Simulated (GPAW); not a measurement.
## A Mn chain with a Ge atom on top of one atom: transmission at several levels

Wanted: the zero-bias transmission of a Mn chain with a Ge atom on top of one atom on a ladder of levels, with run times.

Calculated with GPAW 26.7.0; GPAW LCAO, PAW setups; Landauer transmission from Green's functions with principal layers (ASE), zero bias.

### 1. Starting point

The cell holds 14 atoms: 13 Mn and 1 Ge. Its edges and angles: a = 9.000 Å, b = 9.000 Å, c = 32.500 Å, α = 90.0°, β = 90.0°, γ = 90.0°. Regions: left lead, 6 atoms (6 Mn); channel, 2 atoms (1 Mn and 1 Ge); right lead, 6 atoms (6 Mn). Vacuum lies along a and b. The structure is stacked along c, and the current runs across the ab planes.

### 2. GPAW, dzp

The script solves lead and junction separately, takes H and S in the orbital basis, and joins semi-infinite leads through their self-energies; the dzp basis is the working standard.

File run.py:

```python
import json
import numpy as np
from ase import Atoms
from ase.transport.calculators import TransportCalculator
from gpaw import GPAW, FermiDirac
from gpaw.lcao.tools import get_lcao_hamiltonian
from scipy.linalg import eigh

# The junction with lead layers at both ends, along the third cell vector
device = Atoms(
    ['Mn', 'Mn', 'Mn', 'Mn', 'Mn', 'Mn', 'Mn', 'Ge', 'Mn', 'Mn', 'Mn', 'Mn', 'Mn', 'Mn'],
    positions=[
        [4.50000, 4.50000, 1.25000],
        [4.50000, 4.50000, 3.75000],
        [4.50000, 4.50000, 6.25000],
        [4.50000, 4.50000, 8.75000],
        [4.50000, 4.50000, 11.25000],
        [4.50000, 4.50000, 13.75000],
        [4.50000, 4.50000, 16.25000],
        [6.78360, 4.50000, 16.25000],
        [4.50000, 4.50000, 18.75000],
        [4.50000, 4.50000, 21.25000],
        [4.50000, 4.50000, 23.75000],
        [4.50000, 4.50000, 26.25000],
        [4.50000, 4.50000, 28.75000],
        [4.50000, 4.50000, 31.25000]],
    cell=[[9.0, 0.0, 0.0], [0.0, 9.0, 0.0], [0.0, 0.0, 32.5]],
    pbc=True,
    magmoms=[4.0, 4.0, 4.0, 4.0, 4.0, 4.0, 4.0, 0.0, 4.0, 4.0, 4.0, 4.0, 4.0, 4.0])

# One principal layer of the lead: the first 4 atoms of the device
lead = Atoms(
    ['Mn', 'Mn', 'Mn', 'Mn'],
    positions=[
        [4.50000, 4.50000, 1.25000],
        [4.50000, 4.50000, 3.75000],
        [4.50000, 4.50000, 6.25000],
        [4.50000, 4.50000, 8.75000]],
    cell=[[9.0, 0.0, 0.0], [0.0, 9.0, 0.0], [0.0, 0.0, 10.0]],
    pbc=True,
    magmoms=[4.0, 4.0, 4.0, 4.0])

settings = dict(mode='lcao', basis='dzp', xc='PBE', h=0.18,
                occupations=FermiDirac(0.1), maxiter=250,
                mixer=dict(beta=0.05, nmaxold=8, weight=100.0),
                convergence=dict(density=0.0001))
energies = np.arange(-2, 2 + 1e-9, 0.05)
eta = 0.0001
n1, n2 = 1, 1
# k and -k transmit alike, so half of the mesh across the current serves
mesh = [(i, j) for i in range(n1) for j in range(n2) if (i, j) <= (-i % n1, -j % n2)]
weights = np.array([1 if (i, j) == (-i % n1, -j % n2) else 2 for i, j in mesh]) / (n1 * n2)

# [... helper functions left out ...]
fermi_lead = ground_state(lead, (1, 1, 11), 'lead.txt')
fermi_device = ground_state(device, (1, 1, 3), 'device.txt')
# [... loop over the mesh left out, but for ...]
        # Shift the lead onto the potential of the device's first layer
        shift = ((H[:, 0, 0] - H0[:, 0, 0]) / S0[0, 0]).real.mean()
# [...]
kT = 8.617333e-5 * 500
bias = [0.1, 0.2, 0.5, 1.0, 1.5, 2.0]
# [... integrals and printing left out ...]
```

Run with:

```
OMP_NUM_THREADS=1 OPENBLAS_NUM_THREADS=1 python run.py
```

The log of the run:

```text
basis functions: device 390, principal layer 116
Fermi level: lead -2.0409 eV, device -2.0911 eV; lead shifted by 0.0028 eV
largest coupling past the next layer 2.53e-07 eV, largest misfit of the first layer 0.034 eV
  E-E_F (eV)   T up        T down      [channel counts left out]
    -2.000    2.6751e+00  7.5191e-01
    -1.950    2.7268e+00  7.4957e-01
    -1.900    2.7744e+00  7.4431e-01
    -1.850    2.8155e+00  7.3595e-01
    -1.800    2.8424e+00  7.2418e-01
    -1.750    2.8427e+00  7.0856e-01
    -1.700    2.8015e+00  6.8853e-01
    -1.650    2.7213e+00  6.6337e-01
    -1.600    2.6941e+00  6.3232e-01
    -1.550    2.6252e+00  5.9453e-01
    -1.500    2.6387e+00  5.4925e-01
    -1.450    2.5380e+00  4.9603e-01
    -1.400    4.8343e-02  4.3505e-01
    -1.350    9.6867e-01  3.6752e-01
    -1.300    9.6125e-01  2.9611e-01
    -1.250    9.5988e-01  2.2505e-01
[...]
1.650    1.1076e+00  1.6983e+00
     1.700    8.9657e-01  1.6859e+00
     1.750    1.0338e+00  1.6292e+00
     1.800    1.1263e+00  1.5481e+00
     1.850    1.1664e+00  1.4515e+00
     1.900    1.1686e+00  1.3340e+00
     1.950    1.1414e+00  9.5474e-01
     2.000    1.0927e+00  3.7975e-01
conductance at 500 K: 1.3567 G0 a cell; thermopower -17.48 uV/K
current from the zero-bias T(E) at 0.1 V: 10.466 uA
current from the zero-bias T(E) at 0.2 V: 20.649 uA
current from the zero-bias T(E) at 0.5 V: 48.997 uA
current from the zero-bias T(E) at 1.0 V: 96.341 uA
current from the zero-bias T(E) at 1.5 V: 147.44 uA
current from the zero-bias T(E) at 2.0 V: 198.93 uA
```

Run time: 7.5 min. Hardware: 1 thread of Arm Neoverse V1, shared host; peak memory 2.2 GiB.

This step gave:

```
conductance                                    : 1.357 G₀
largest coupling past the next principal layer : 2.53e-7 eV
largest misfit of the first principal layer    : 0.03448 eV
shift that aligns the lead                     : 0.002753 eV
basis functions of the junction                : 390
basis functions of a principal layer           : 116
transmission at the Fermi level, spin up       : 0.8905
transmission at the Fermi level, spin down     : 1.682
```

Each spin. Table of transmission, zone mean by energy, zero at the Fermi level:

| energy (eV) | T, spin up | T, spin down |
| --- | --- | --- |
| -2.00 | 2.68 | 0.752 |
| -1.90 | 2.77 | 0.744 |
| -1.80 | 2.84 | 0.724 |
| -1.75 | 2.84 | 0.709 |
| -1.70 | 2.80 | 0.689 |
| -1.55 | 2.63 | 0.595 |
| -1.45 | 2.54 | 0.496 |
| -1.35 | 0.969 | 0.368 |
| -1.25 | 0.960 | 0.225 |
| -1.15 | 0.960 | 0.105 |
| -1.05 | 0.960 | 0.0368 |
| -0.90 | 0.959 | 0.0186 |
| -0.80 | 0.957 | 0.0680 |
| -0.70 | 0.954 | 0.271 |
| -0.60 | 0.950 | 0.603 |
| -0.50 | 0.944 | 0.825 |
| -0.40 | 0.937 | 0.917 |
| -0.25 | 0.924 | 0.952 |
| -0.15 | 0.913 | 0.926 |
| -0.05 | 0.899 | 1.56 |
| 0.00 | 0.890 | 1.68 |
| 0.05 | 0.881 | 2.71 |
| 0.15 | 0.858 | 1.90 |
| 0.25 | 0.828 | 2.04 |
| 0.40 | 0.759 | 2.23 |
| 0.50 | 1.05 | 2.31 |
| 0.60 | 1.44 | 2.38 |
| 0.70 | 1.66 | 2.46 |
| 0.80 | 1.69 | 2.54 |
| 0.90 | 1.65 | 2.66 |
| 1.05 | 1.56 | 2.96 |
| 1.15 | 1.50 | 2.66 |
| 1.25 | 1.45 | 3.10 |
| 1.35 | 1.39 | 3.10 |
| 1.45 | 1.33 | 3.35 |
| 1.55 | 1.25 | 2.10 |
| 1.70 | 0.897 | 1.69 |
| 1.80 | 1.13 | 1.55 |
| 1.90 | 1.17 | 1.33 |
| 2.00 | 1.09 | 0.380 |

Not self-consistent under bias; the bias window is split evenly. Table of current through one cell, from the zero-bias transmission by bias:

| bias (V) | current through one cell, from the zero-bias transmission (μA) |
| --- | --- |
| 0.100 | 10.5 |
| 0.200 | 20.6 |
| 0.500 | 49.0 |
| 1.000 | 96.3 |
| 1.500 | 147 |
| 2.000 | 199 |

The transmission of the three most open eigenchannels by energy, zero at the Fermi level:

| energy (eV) | channel 1 up | channel 2 up | channel 3 up | channel 1 down | channel 2 down | channel 3 down |
| --- | --- | --- | --- | --- | --- | --- |
| -2.00 | 0.906 | 0.887 | 0.800 | 0.752 | 4.6e-10 | 3.4e-10 |
| -1.85 | 0.911 | 0.897 | 0.864 | 0.736 | 4.6e-10 | 3.4e-10 |
| -1.70 | 0.908 | 0.906 | 0.889 | 0.689 | 4.6e-10 | 3.3e-10 |
| -1.50 | 0.903 | 0.884 | 0.852 | 0.549 | 4.6e-10 | 3.2e-10 |
| -1.35 | 0.969 | 3.6e-9 | 2.2e-9 | 0.368 | 4.6e-10 | 3.1e-10 |
| -1.20 | 0.960 | 3.9e-10 | 2.6e-10 | 0.160 | 4.6e-10 | 3.1e-10 |
| -1.05 | 0.960 | 3.8e-10 | 2.6e-10 | 0.0368 | 4.6e-10 | 3.4e-10 |
| -0.90 | 0.959 | 3.7e-10 | 2.5e-10 | 0.0186 | 4.6e-10 | 3.7e-10 |
| -0.70 | 0.954 | 3.7e-10 | 2.4e-10 | 0.271 | 4.5e-10 | 2.7e-10 |
| -0.55 | 0.947 | 3.6e-10 | 2.4e-10 | 0.735 | 4.5e-10 | 2.3e-10 |
| -0.40 | 0.937 | 3.6e-10 | 2.3e-10 | 0.917 | 4.4e-10 | 2.0e-10 |
| -0.25 | 0.924 | 3.5e-10 | 2.2e-10 | 0.952 | 4.2e-10 | 1.4e-10 |
| -0.10 | 0.906 | 3.5e-10 | 2.1e-10 | 0.911 | 0.386 | 0.0549 |
| 0.00 | 0.890 | 3.5e-10 | 2.0e-10 | 0.969 | 0.669 | 0.0433 |
| 0.10 | 0.870 | 3.4e-10 | 2.0e-10 | 0.995 | 0.785 | 0.0723 |
| 0.25 | 0.828 | 3.4e-10 | 1.8e-10 | 0.997 | 0.887 | 0.132 |
| 0.40 | 0.759 | 2.8e-8 | 1.6e-9 | 0.997 | 0.946 | 0.223 |
| 0.55 | 0.636 | 0.384 | 0.235 | 0.998 | 0.971 | 0.293 |
| 0.70 | 0.875 | 0.478 | 0.304 | 0.996 | 0.981 | 0.367 |
| 0.90 | 0.998 | 0.335 | 0.317 | 0.989 | 0.985 | 0.548 |
| 1.05 | 0.989 | 0.341 | 0.230 | 0.989 | 0.973 | 0.868 |
| 1.20 | 0.972 | 0.334 | 0.170 | 0.982 | 0.952 | 0.943 |
| 1.35 | 0.949 | 0.317 | 0.128 | 0.991 | 0.893 | 0.747 |
| 1.50 | 0.912 | 0.290 | 0.0910 | 0.968 | 0.862 | 0.418 |
| 1.70 | 0.650 | 0.240 | 0.00691 | 0.987 | 0.699 | 4.9e-10 |
| 1.85 | 0.977 | 0.190 | 3.8e-10 | 0.782 | 0.670 | 5.0e-10 |
| 2.00 | 0.961 | 0.131 | 3.0e-10 | 0.380 | 3.8e-8 | 7.9e-10 |

Site moment by atom:

| atom | site moment (μB) |
| --- | --- |
| Mn1 | 3.99 |
| Mn2 | 4.00 |
| Mn3 | 4.00 |
| Mn4 | 4.00 |
| Mn5 | 4.01 |
| Mn6 | 4.06 |
| Mn7 | 3.39 |
| Ge8 | -0.27 |
| Mn9 | 4.06 |
| Mn10 | 4.01 |
| Mn11 | 4.00 |
| Mn12 | 4.00 |
| Mn13 | 4.00 |
| Mn14 | 3.99 |

Couplings past the next layer reach 2.5e-7 eV, small enough to drop; the matrix elements of the cell's first layer differ from the bulk lead's by up to 0.034 eV. That layer keeps its own values in the calculation, and only beyond it is the lead taken as perfect. The Fermi levels of lead and junction count from different zeros of potential, one for each periodic cell; with both set to zero, the small remaining shift is what aligns them. By hand: G = 1.357 × 77.48 μS = 105 μS, a resistance of 9.51 kΩ; at 0.1 V a linear junction would pass 10.5 μA, and the integral over the bias window gives 10.5 μA.

### 3. Single-zeta polarised basis

One radial function a shell plus polarisation makes the matrices smaller; the question is what that costs.

Changes to run.py since step 2:

```diff
@@ -42,3 +42,3 @@
 
-settings = dict(mode='lcao', basis='dzp', xc='PBE', h=0.18,
+settings = dict(mode='lcao', basis='szp(dzp)', xc='PBE', h=0.18,
                 occupations=FermiDirac(0.1), maxiter=250,
```

The log of the run:

```text
basis functions: device 217, principal layer 64
Fermi level: lead -1.8998 eV, device -1.9668 eV; lead shifted by -0.0062 eV
largest coupling past the next layer 2.49e-07 eV, largest misfit of the first layer 0.034 eV
  E-E_F (eV)   T up        T down      [channel counts left out]
    -2.000    2.2674e+00  7.3453e-01
    -1.950    2.1402e+00  7.3238e-01
    -1.900    1.8632e+00  7.2703e-01
    -1.850    1.1496e+00  7.1820e-01
    -1.800    9.2200e-01  7.0559e-01
    -1.750    8.9523e-01  6.8883e-01
    -1.700    8.2278e-01  6.6752e-01
    -1.650    4.0757e-01  6.4122e-01
    -1.600    9.2206e-01  6.0945e-01
    -1.550    9.4585e-01  5.7179e-01
    -1.500    9.5208e-01  5.2794e-01
    -1.450    9.5545e-01  4.7788e-01
    -1.400    9.5776e-01  4.2213e-01
    -1.350    9.5947e-01  3.6193e-01
    -1.300    9.6077e-01  2.9949e-01
    -1.250    9.6176e-01  2.3800e-01
[...]
1.650    1.2914e+00  7.7748e-01
     1.700    1.2538e+00  8.3092e-01
     1.750    1.2079e+00  6.0583e-01
     1.800    1.1555e+00  1.2135e-01
     1.850    1.0984e+00  5.2285e-03
     1.900    1.0388e+00  6.8672e-02
     1.950    9.7821e-01  1.1341e-01
     2.000    9.1801e-01  1.3352e-01
conductance at 500 K: 1.2247 G0 a cell; thermopower -9.397 uV/K
current from the zero-bias T(E) at 0.1 V: 9.6436 uA
current from the zero-bias T(E) at 0.2 V: 19.993 uA
current from the zero-bias T(E) at 0.5 V: 52.918 uA
current from the zero-bias T(E) at 1.0 V: 106.08 uA
current from the zero-bias T(E) at 1.5 V: 159.89 uA
current from the zero-bias T(E) at 2.0 V: 207.42 uA
```

It took 4.9 min on 1 thread; peak memory 2.1 GiB.

This step gave:

| Quantity | Value |
| --- | --- |
| conductance | 1.225 G₀ |
| largest coupling past the next principal layer | 2.49e-7 eV |
| largest misfit of the first principal layer | 0.03379 eV |
| shift that aligns the lead | -0.006209 eV |
| basis functions of the junction | 217 |
| basis functions of a principal layer | 64 |
| transmission at the Fermi level, spin up | 0.8975 |
| transmission at the Fermi level, spin down | 1.036 |

Each spin. Table of transmission, zone mean by energy, zero at the Fermi level:

| energy (eV) | T, spin up | T, spin down |
| --- | --- | --- |
| -2.00 | 2.27 | 0.735 |
| -1.85 | 1.15 | 0.718 |
| -1.70 | 0.823 | 0.668 |
| -1.60 | 0.922 | 0.609 |
| -1.45 | 0.955 | 0.478 |
| -1.30 | 0.961 | 0.299 |
| -1.15 | 0.963 | 0.133 |
| -1.05 | 0.963 | 0.0704 |
| -0.90 | 0.962 | 0.0743 |
| -0.75 | 0.960 | 0.354 |
| -0.60 | 0.955 | 0.836 |
| -0.50 | 0.951 | 0.955 |
| -0.35 | 0.942 | 0.993 |
| -0.20 | 0.928 | 1.88 |
| -0.05 | 0.907 | 1.39 |
| 0.00 | 0.898 | 1.04 |
| 0.05 | 0.886 | 1.31 |
| 0.20 | 1.36 | 1.80 |
| 0.35 | 1.40 | 2.07 |
| 0.50 | 1.48 | 2.23 |
| 0.60 | 1.57 | 2.32 |
| 0.75 | 1.65 | 2.42 |
| 0.80 | 1.65 | 2.43 |
| 0.90 | 1.62 | 2.26 |
| 1.05 | 1.52 | 1.70 |
| 1.15 | 1.41 | 3.08 |
| 1.30 | 1.25 | 3.32 |
| 1.45 | 1.34 | 1.07 |
| 1.50 | 1.34 | 1.18 |
| 1.60 | 1.32 | 0.110 |
| 1.70 | 1.25 | 0.831 |
| 1.85 | 1.10 | 0.00523 |
| 2.00 | 0.918 | 0.134 |

Not self-consistent under bias; the bias window is split evenly. The current through one cell, from the zero-bias transmission by bias:

| bias (V) | current through one cell, from the zero-bias transmission (μA) |
| --- | --- |
| 0.100 | 9.64 |
| 0.200 | 20.0 |
| 0.500 | 52.9 |
| 1.000 | 106 |
| 1.500 | 160 |
| 2.000 | 207 |

Table of transmission of the three most open eigenchannels by energy, zero at the Fermi level:

| energy (eV) | channel 1 up | channel 2 up | channel 3 up | channel 1 down | channel 2 down | channel 3 down |
| --- | --- | --- | --- | --- | --- | --- |
| -2.000 | 0.893 | 0.695 | 0.616 | 0.735 | 7.2e-9 | 0 |
| -1.800 | 0.891 | 0.0313 | 6.3e-8 | 0.706 | 7.0e-9 | 0 |
| -1.600 | 0.922 | 8.6e-9 | 6.3e-12 | 0.609 | 6.8e-9 | 0 |
| -1.400 | 0.958 | 8.3e-9 | 0 | 0.422 | 6.5e-9 | 0 |
| -1.200 | 0.962 | 8.2e-9 | 0 | 0.181 | 6.3e-9 | 0 |
| -1.000 | 0.963 | 8.0e-9 | 0 | 0.0576 | 5.9e-9 | 0 |
| -0.800 | 0.961 | 7.8e-9 | 0 | 0.208 | 4.7e-9 | 0 |
| -0.600 | 0.955 | 7.6e-9 | 0 | 0.836 | 3.3e-9 | 0 |
| -0.400 | 0.945 | 7.4e-9 | 0 | 0.988 | 6.7e-10 | 0 |
| -0.200 | 0.928 | 7.2e-9 | 0 | 0.998 | 0.886 | 0.00163 |
| 0.000 | 0.898 | 6.9e-9 | 4.9e-11 | 0.992 | 0.0444 | 1.1e-8 |
| 0.200 | 0.830 | 0.511 | 0.0212 | 0.986 | 0.587 | 0.206 |
| 0.400 | 0.747 | 0.502 | 0.171 | 0.996 | 0.859 | 0.153 |
| 0.600 | 0.781 | 0.461 | 0.326 | 0.998 | 0.930 | 0.251 |
| 0.800 | 0.968 | 0.430 | 0.254 | 0.992 | 0.921 | 0.376 |
| 1.000 | 0.990 | 0.419 | 0.146 | 0.998 | 0.660 | 8.5e-9 |
| 1.200 | 0.882 | 0.405 | 0.0464 | 0.942 | 0.938 | 0.871 |
| 1.400 | 0.952 | 0.374 | 5.3e-9 | 0.957 | 0.679 | 0.494 |
| 1.600 | 0.994 | 0.325 | 5.1e-9 | 0.110 | 2.2e-6 | 8.4e-9 |
| 1.800 | 0.890 | 0.265 | 4.8e-9 | 0.121 | 6.8e-9 | 9.0e-11 |
| 2.000 | 0.728 | 0.190 | 4.5e-9 | 0.134 | 5.8e-9 | 0 |

Site moment by atom:

| atom | site moment (μB) |
| --- | --- |
| Mn1 | 4.14 |
| Mn2 | 4.13 |
| Mn3 | 4.13 |
| Mn4 | 4.13 |
| Mn5 | 4.15 |
| Mn6 | 4.17 |
| Mn7 | 3.50 |
| Ge8 | -0.28 |
| Mn9 | 4.17 |
| Mn10 | 4.15 |
| Mn11 | 4.13 |
| Mn12 | 4.13 |
| Mn13 | 4.13 |
| Mn14 | 4.14 |

The conductance, 1.22 G₀, lies 10 % below that of the dzp run.

### 4. GPAW, sz: basis = "sz(dzp)"

The minimal basis is the cheapest rung: no second zeta and no polarisation.

Changes to run.py since step 3:

```diff
@@ -42,3 +42,3 @@
 
-settings = dict(mode='lcao', basis='szp(dzp)', xc='PBE', h=0.18,
+settings = dict(mode='lcao', basis='sz(dzp)', xc='PBE', h=0.18,
                 occupations=FermiDirac(0.1), maxiter=250,
```

The log of the run:

```text
basis functions: device 173, principal layer 52
Fermi level: lead -1.9243 eV, device -2.0129 eV; lead shifted by -0.0061 eV
largest coupling past the next layer 2.67e-07 eV, largest misfit of the first layer 0.035 eV
  E-E_F (eV)   T up        T down      [channel counts left out]
    -2.000    2.4358e+00  6.9695e-01
    -1.950    2.4273e+00  6.8780e-01
    -1.900    2.4314e+00  6.7544e-01
[...]
1.950    9.5031e-01  5.8053e-01
     2.000    8.9798e-01  5.1636e-01
conductance at 500 K: 1.1063 G0 a cell; thermopower -16.22 uV/K
current from the zero-bias T(E) at 0.1 V: 8.5764 uA
current from the zero-bias T(E) at 0.2 V: 17.269 uA
current from the zero-bias T(E) at 0.5 V: 45.743 uA
current from the zero-bias T(E) at 1.0 V: 96.472 uA
current from the zero-bias T(E) at 1.5 V: 147.57 uA
current from the zero-bias T(E) at 2.0 V: 191.42 uA
```

Run time: 3.4 min. Hardware: 1 thread; peak memory 2.1 GiB.

Numbers from this step:

```yaml
conductance: 1.106 G₀
largest_coupling_past_the_next_principal_layer: 2.67e-7 eV
largest_misfit_of_the_first_principal_layer: 0.03478 eV
shift_that_aligns_the_lead: -0.006072 eV
basis_functions_of_the_junction: 173
basis_functions_of_a_principal_layer: 52
transmission_at_the_fermi_level_spin_up: 0.8671
transmission_at_the_fermi_level_spin_down: 1.676
```

Each spin. Table of transmission, zone mean by energy, zero at the Fermi level:

| energy (eV) | T, spin up | T, spin down |
| --- | --- | --- |
| -2.000 | 2.44 | 0.697 |
| -1.800 | 2.51 | 0.640 |
| -1.600 | 0.992 | 0.521 |
| -1.400 | 0.945 | 0.330 |
| -1.200 | 0.949 | 0.130 |
| -1.000 | 0.949 | 0.0522 |
| -0.800 | 0.946 | 0.297 |
| -0.600 | 0.940 | 0.908 |
| -0.400 | 0.927 | 0.994 |
| -0.200 | 0.906 | 0.997 |
| 0.000 | 0.867 | 1.68 |
| 0.150 | 1.61 | 1.65 |
| 0.200 | 1.48 | 1.80 |
| 0.400 | 1.28 | 2.06 |
| 0.600 | 1.29 | 2.24 |
| 0.750 | 1.41 | 2.31 |
| 0.800 | 1.45 | 2.25 |
| 0.900 | 1.50 | 1.76 |
| 1.000 | 1.48 | 1.51 |
| 1.200 | 1.35 | 1.38 |
| 1.300 | 1.37 | 3.22 |
| 1.400 | 1.37 | 2.66 |
| 1.600 | 1.28 | 1.49 |
| 1.800 | 1.11 | 0.953 |
| 2.000 | 0.898 | 0.516 |

The conductance, 1.11 G₀, lies 18 % below that of the dzp run.

### 5. RPBE in the dzp basis: xc = "RPBE"

Back in the dzp basis, the functional changes from PBE to RPBE, to set the spread between functionals beside that between bases.

Changes to run.py since step 4:

```diff
@@ -42,3 +42,3 @@
 
-settings = dict(mode='lcao', basis='sz(dzp)', xc='PBE', h=0.18,
+settings = dict(mode='lcao', basis='dzp', xc='RPBE', h=0.18,
                 occupations=FermiDirac(0.1), maxiter=250,
```

The log of the run:

```text
basis functions: device 390, principal layer 116
Fermi level: lead -1.8839 eV, device -1.9402 eV; lead shifted by 0.0024 eV
largest coupling past the next layer 3.37e-07 eV, largest misfit of the first layer 0.033 eV
  E-E_F (eV)   T up        T down      [channel counts left out]
    -2.000    2.7721e+00  7.4133e-01
    -1.950    2.8207e+00  7.3702e-01
    -1.900    2.8606e+00  7.2949e-01
[...]
1.950    1.1735e+00  1.1165e+00
     2.000    1.1222e+00  9.6199e-01
conductance at 500 K: 1.2413 G0 a cell; thermopower -14.32 uV/K
current from the zero-bias T(E) at 0.1 V: 9.6228 uA
current from the zero-bias T(E) at 0.2 V: 19.278 uA
current from the zero-bias T(E) at 0.5 V: 47.864 uA
current from the zero-bias T(E) at 1.0 V: 95.802 uA
current from the zero-bias T(E) at 1.5 V: 148.98 uA
current from the zero-bias T(E) at 2.0 V: 200.98 uA
```

It took 7.9 min on 1 thread; peak memory 2.2 GiB.

This step gave:

* conductance: 1.241 G₀
* largest coupling past the next principal layer: 3.37e-7 eV
* largest misfit of the first principal layer: 0.03305 eV
* shift that aligns the lead: 0.002420 eV
* basis functions of the junction: 390
* basis functions of a principal layer: 116
* transmission at the Fermi level, spin up: 0.8893
* transmission at the Fermi level, spin down: 1.593

The conductance, 1.24 G₀, lies 8.5 % below that of the dzp run.

### 6. The ladder

Times are for 1 thread of Arm Neoverse V1, shared host. Results by setting:

| no. | run | conductance (G₀) | time | memory (GiB) |
| --- | --- | --- | --- | --- |
| 1 | dzp | 1.357 | 7.5 min | 2.2 |
| 2 | szp | 1.225 | 4.9 min | 2.1 |
| 3 | sz | 1.106 | 3.4 min | 2.1 |
| 4 | dzp RPBE | 1.241 | 7.9 min | 2.2 |

(Continued in part 2 of 2.)

[Logs are printed without paths, hosts, clocks, repeated set-up lines and the standing remarks that a program may print on its own settings, such as how far it seeks lower states.]

[Hosts, paths, dates, database ids (printed as entryN), source tags and the programs' standing remarks are cut or masked in the printed files.]
